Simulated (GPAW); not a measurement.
**WS2 (Tungstenite, R3m): the S K absorption edge**

How does the S K edge of WS2 (Tungstenite, R3m) move when the bonds are compressed or stretched?

Main program and level: GPAW 26.7.0; X-ray absorption from dipole matrix elements to empty bands, plane-wave PAW LDA, without spin-orbit coupling.

## Step 1: The structure

The structure is trigonal, space group R3m (No. 160). The conventional cell has a = 3.158 Å, b = 3.158 Å, c = 18.490 Å, α = 90.00°, β = 90.00°, γ = 120.00°. Nearest to W lie 6 S at 2.39 to 2.42 Å. Nearest to S lie 3 W at 2.42 Å. Nearest to S lie 3 W at 2.39 Å. Farther neighbours and most contacts between anions are not listed.

## Step 2: Ground state of the crystal

A plain self-consistent run shows whether there is a gap, which decides the set-up of the core-hole run.

File scf.py:

```python
import numpy as np
from ase import Atoms
from ase.parallel import parprint, paropen
from gpaw import GPAW, PW, FermiDirac, Mixer, MixerDif, setup_paths
from gpaw.test import gen
setup_paths.insert(0, '.')
gen('S', name='nch1s', xcname='LDA', corehole=(1, 0, 0), write_xml=True)
from gpaw.mpi import world
world.barrier()

atoms = Atoms('WS2',
    cell=[[1.579, 0.91163608, 6.16333333],
     [-1.579, 0.91163608, 6.16333333],
     [0, -1.82327215, 6.16333333]],
    scaled_positions=[[0, 0, 0],
     [0.581, 0.581, 0.581],
     [0.7503, 0.7503, 0.7503]],
    pbc=True)
atoms.calc = calc = GPAW(legacy_gpaw=True, mode=PW(430, force_complex_dtype=True), xc='LDA', setups={1: 'nch1s'},
    kpts={'size': (9, 9, 9), 'gamma': True}, occupations=FermiDirac(0.05),
    charge=0, mixer=Mixer(0.1, 5, 50), maxiter=150,
    convergence={'density': 0.0001, 'eigenstates': 1e-6}, txt='scf.txt')
energy = atoms.get_potential_energy() + calc.get_reference_energy()
ef = calc.get_fermi_level()
out = dict(energy=energy, fermi=ef, forces=atoms.get_forces().tolist())
parprint(f'all-electron energy {energy:.4f} eV, Fermi level {ef:.4f} eV')
ev = np.array([[calc.get_eigenvalues(k, s) for k in range(len(calc.get_ibz_k_points()))] for s in range(calc.get_number_of_spins())])
out['homo'], out['lumo'], out['counts'] = ev[ev < ef].max(), ev[ev > ef].min(), sorted(set((ev < ef).sum((0, 2)).tolist()))
out['filled'] = (ev[:, 0] < ef).sum(1).tolist()
import json
with paropen('out.json', 'w') as f:
    json.dump(out, f)
```

Started as:

```console
> OMP_NUM_THREADS=1 mpirun -n 4 gpaw python scf.py
```

Numbers of over 12 decimals in the logs are rounded to 6 here.

The program printed:

```text
Input parameters:
  convergence: {density: 0.0001,
                eigenstates: 1e-06}
  kpts: {gamma: True,
         size: (9, 9, 9)}
  maxiter: 150
  mixer: {backend: pulay,
          beta: 0.1,
          method: separate,
          nmaxold: 5,
          weight: 50}
  mode: {ecut: 430.0,
         force_complex_dtype: True,
         name: pw}
  occupations: {fixmagmom: False,
                name: fermi-dirac,
                width: 0.05}
  setups: {1: nch1s}

Initialize ...

[... PAW data sets ...]

Reference energy: -460165.274101  # eV

Spin-paired calculation

[... convergence settings ...]
Symmetries present (total): 2
  [... symmetry matrices ...]

729 k-points: 9 x 9 x 9 Monkhorst-Pack grid
205 k-points in the irreducible part of the Brillouin zone
       k-points in crystal coordinates                weights
   0:     0.00000000    0.00000000    0.00000000          1/729
   1:     0.00000000    0.00000000    0.11111111          2/729
   2:     0.00000000    0.00000000    0.22222222          2/729
   3:     0.00000000    0.00000000    0.33333333          2/729
   4:     0.00000000    0.00000000    0.44444444          2/729
   5:     0.11111111   -0.11111111    0.00000000          2/729
   6:     0.11111111   -0.11111111    0.11111111          4/729
   7:     0.11111111   -0.11111111    0.22222222          4/729
   8:     0.11111111   -0.11111111    0.33333333          4/729
   9:     0.11111111   -0.11111111    0.44444444          4/729
          ...
 204:     0.44444444    0.44444444    0.44444444          2/729

Wave functions: Plane wave expansion
  Cutoff energy: 430.000 eV
  Number of coefficients (min, max): 1066, 1095
  Pulay-stress correction: 0.000000 eV/Ang^3 (de/decut=0.000000)
  Using FFTW library
  Wavefunction extrapolation:
    Improved wavefunction reuse through dual PAW basis

Occupation numbers: Fermi-Dirac:
  width: 0.0500  # eV

Eigensolver
   Davidson(niter=2)

Densities:
  Coarse grid: 32*32*32 grid
  Fine grid: 64*64*64 grid
  Total Charge: 0.000000

Density mixing:
  Method: separate
  Backend: pulay
  Linear mixing parameter: 0.1
  old densities: 5
  Width of damping distribution: 1.1
  Damping of long wavelength oscillations: 50

[... Hamiltonian set-up ...]
Number of atoms: 3
Number of atomic orbitals: 21
Number of bands in calculation: 20
Number of valence electrons: 26
Bands to converge: occupied

... initialized

Initializing position-dependent things.

Density initialized from atomic densities
Creating initial wave functions:
  20 bands from LCAO basis set

       S

       S

       W

Atomic positions and initial magnetic moments

Positions:
   0 W      0.000000    0.000000    0.000000    ( 0.0000,  0.0000,  0.0000)
   1 S      0.000000    0.000000   10.742690    ( 0.0000,  0.0000,  0.0000)
   2 S      0.000000    0.000000   13.873047    ( 0.0000,  0.0000,  0.0000)

Unit cell:
           periodic     x           y           z      points  spacing
  1. axis:    yes    1.579000    0.911636    6.163333    32     0.0845
  2. axis:    yes   -1.579000    0.911636    6.163333    32     0.0845
  3. axis:    yes    0.000000   -1.823272    6.163333    32     0.0845

  Lengths:   6.427363   6.427363   6.427363
  Angles:   28.442674  28.442674  28.442674

Effective grid spacing dv^(1/3) = 0.1176

iter:   1   -25.236457
iter:   2   -25.181059   -1.12  -1.24
iter:   3   -24.929810   -1.60  -1.29
iter:   4   -24.924644   -2.71  -1.62
iter:   5   -24.935676c  -2.63  -1.71
iter:   6   -24.919616   -3.06  -2.09
iter:   7   -24.919134   -4.25  -2.56
iter:   8   -24.918743c  -4.88  -2.63
iter:   9   -24.918270c  -3.77  -2.71
iter:  10   -24.918097c  -5.39  -3.05
iter:  11   -24.918072c  -5.16  -3.44
iter:  12   -24.918069c  -6.27c -3.84
iter:  13   -24.918068c  -7.01c -4.05c

Converged after 13 iterations.

Dipole moment: (0.000000, -0.000000, 17.149187) |e|*Ang

Energy contributions relative to reference atoms: (reference = -460165.274101)

Kinetic:        +15.245852
Potential:      -16.908551
External:        +0.000000
XC:             -23.251830
Entropy (-ST):   -0.000001
Local:           -0.003539
SIC:             +0.000000
--------------------------
Free energy:    -24.918068
Extrapolated:   -24.918068

Showing only first 2 kpts
 Kpt  Band  Eigenvalues  Occupancy
  0    11      7.04328    2.00000
  0    12      7.34498    2.00000
  0    13     10.75296    0.00000
  0    14     10.75296    0.00000

  1    11      7.13146    2.00000
  1    12      7.45901    2.00000
  1    13     10.44418    0.00000
  1    14     10.78509    0.00000

Fermi level: 9.05056

Gap: 1.066 eV
Transition (v -> c):
  (s=0, k=204, n=12, [0.44, 0.44, 0.44]) -> (s=0, k=45, n=13, [0.22, 0.00, -0.11])
Direct/indirect transitions are different
Direct gap: 1.879 eV
Transition at: (s=0, k=147, n=12, [0.44, -0.22, 0.11])

Forces in eV/Ang:
  0 W     0.00000    0.00000   -0.57985
  1 S     0.00000    0.00001    0.62085
  2 S     0.00000    0.00001   -0.03863
Scalar-relativistic atomic LDA calculation for S (Sulfur, Z=16)
Core hole in 1s state (1s occupation: 2.0)
450 radial gridpoints.
|------------------------------------------------|
|------------------------------------------------|
[... the atom generator's iteration count ...]

Energy contributions:
-------------------------
Kinetic:     +398.923399
XC:           -24.210329
Potential:   -772.509196
-------------------------
Total:       -397.796126

state      eigenvalue         ekin         rmax
-----------------------------------------------
1s^2.0 :   -88.078630   121.519046        0.063
2s^2.0 :    -7.745453    18.438857        0.389
2p^6.0 :    -5.751715    17.606302        0.325
3s^2.0 :    -0.634959     2.788351        1.406
3p^4.0 :    -0.261139     1.948270        1.598
-----------------------------------------------
(units: Bohr and Hartree)

Generating PAW setup
Kinetic energy of the core from tauc = 386.637961
Cutoffs:
rc(s)=1.840
rc(p)=1.850
rc(d)=1.700
rc(vbar)=1.720
rc(comp)=1.430
rc(nct)=1.850

Kinetic energy of the core states: 385.553617
Charge: 0.0
Core electrons: 10.0
Valence electrons: 6.0
Pseudo-core charge: 0.059824
Shape function alpha=4.890
Pseudo-electron charge 6.430847
state    eigenvalue         norm
--------------------------------
3s(2) :    -0.634959     1.191395
*s    :     0.365041
3p(4) :    -0.261139     0.997058
*p    :     0.738861
*d    :     0.000000
--------------------------------

Diagonalizing with gridspacing h=0.050

state   all-electron     PAW
-------------------------------
3s:      -0.634959    -0.635587
3p:      -0.261139    -0.261554
*d:                    0.043150
*f:                    0.074695
-------------------------------
all-electron energy -460190.1922 eV, Fermi level 9.0506 eV
```

It took 46 s on 4 MPI ranks of Arm Neoverse V1, shared host; peak memory 0.24 GiB; 3.1 min of CPU time.

The mesh shows a gap of 1.07 eV, so the hole is first treated in a charged cell, without the excited electron.

## Step 3: Supercell without a hole, the energy reference

The photon energy needs a difference of total energies, so the cell and mesh of the coming hole run are first run without a hole.

scf.py, as its differences from that of step 2:

```diff
@@ -10,12 +10,18 @@
 
-atoms = Atoms('WS2',
-    cell=[[1.579, 0.91163608, 6.16333333],
-     [-1.579, 0.91163608, 6.16333333],
-     [0, -1.82327215, 6.16333333]],
+atoms = Atoms('W3S6',
+    cell=[[-4.737, -2.73490823, 0],
+     [4.737, -2.73490823, 0],
+     [1.579, 0.91163608, 6.16333333]],
     scaled_positions=[[0, 0, 0],
-     [0.581, 0.581, 0.581],
-     [0.7503, 0.7503, 0.7503]],
+     [0.66666667, 0.33333333, 0],
+     [0.33333333, 0.66666667, 0],
+     [0.581, 0, 0.743],
+     [0.24766667, 0.33333333, 0.743],
+     [0.91433333, 0.66666667, 0.743],
+     [0.7503, 0, 0.2509],
+     [0.41696667, 0.33333333, 0.2509],
+     [0.08363333, 0.66666667, 0.2509]],
     pbc=True)
-atoms.calc = calc = GPAW(legacy_gpaw=True, mode=PW(430, force_complex_dtype=True), xc='LDA', setups={1: 'nch1s'},
-    kpts={'size': (9, 9, 9), 'gamma': True}, occupations=FermiDirac(0.05),
+atoms.calc = calc = GPAW(legacy_gpaw=True, mode=PW(430, force_complex_dtype=True), xc='LDA', setups={3: 'nch1s'},
+    kpts={'size': (4, 4, 3), 'gamma': True}, occupations=FermiDirac(0.02),
     charge=0, mixer=Mixer(0.1, 5, 50), maxiter=150,
```

The program printed:

```text
Input parameters:
  convergence: {density: 0.0001,
                eigenstates: 1e-06}
  kpts: {gamma: True,
         size: (4, 4, 3)}
  maxiter: 150
  mixer: {backend: pulay,
          beta: 0.1,
          method: separate,
          nmaxold: 5,
          weight: 50}
  mode: {ecut: 430.0,
         force_complex_dtype: True,
         name: pw}
  occupations: {fixmagmom: False,
                name: fermi-dirac,
[...]
3s(2) :    -0.634959     1.191395
*s    :     0.365041
3p(4) :    -0.261139     0.997058
*p    :     0.738861
*d    :     0.000000
--------------------------------

Diagonalizing with gridspacing h=0.050

state   all-electron     PAW
-------------------------------
3s:      -0.634959    -0.635587
3p:      -0.261139    -0.261554
*d:                    0.043150
*f:                    0.074695
-------------------------------
all-electron energy -1380570.5710 eV, Fermi level 9.0574 eV
[key lines of the parts left out:]
Converged after 15 iterations.
Dipole moment: (0.114848, 0.066307, -0.091633) |e|*Ang
Free energy:    -74.748663
Fermi level: 9.05742
```

It took 35 s on 4 MPI ranks; peak memory 0.24 GiB; 2.3 min of CPU time.

Reference energy: -1380570.571 eV with the cores included.

(Continued in part 2 of 4.)

[Banner, clock and machine lines of the logs are left out without a mark of their own.]

[Logs are printed without paths, hosts, clocks, repeated set-up lines and the standing remarks that a program may print on its own settings, such as how far it seeks lower states.]

[Hosts, paths, dates, database ids (printed as entryN), source tags and the programs' standing remarks are cut or masked in the printed files.]

[Lists of maxima count a maximum above −3 eV only where it reaches 4 % of the highest in the window and stands out from its surroundings by 2 % of it (1.5 % where it reaches 55 %); shoulders and weaker maxima are passed over, and of the rest the first, up to two pre-edge ones and the few strongest are named.]
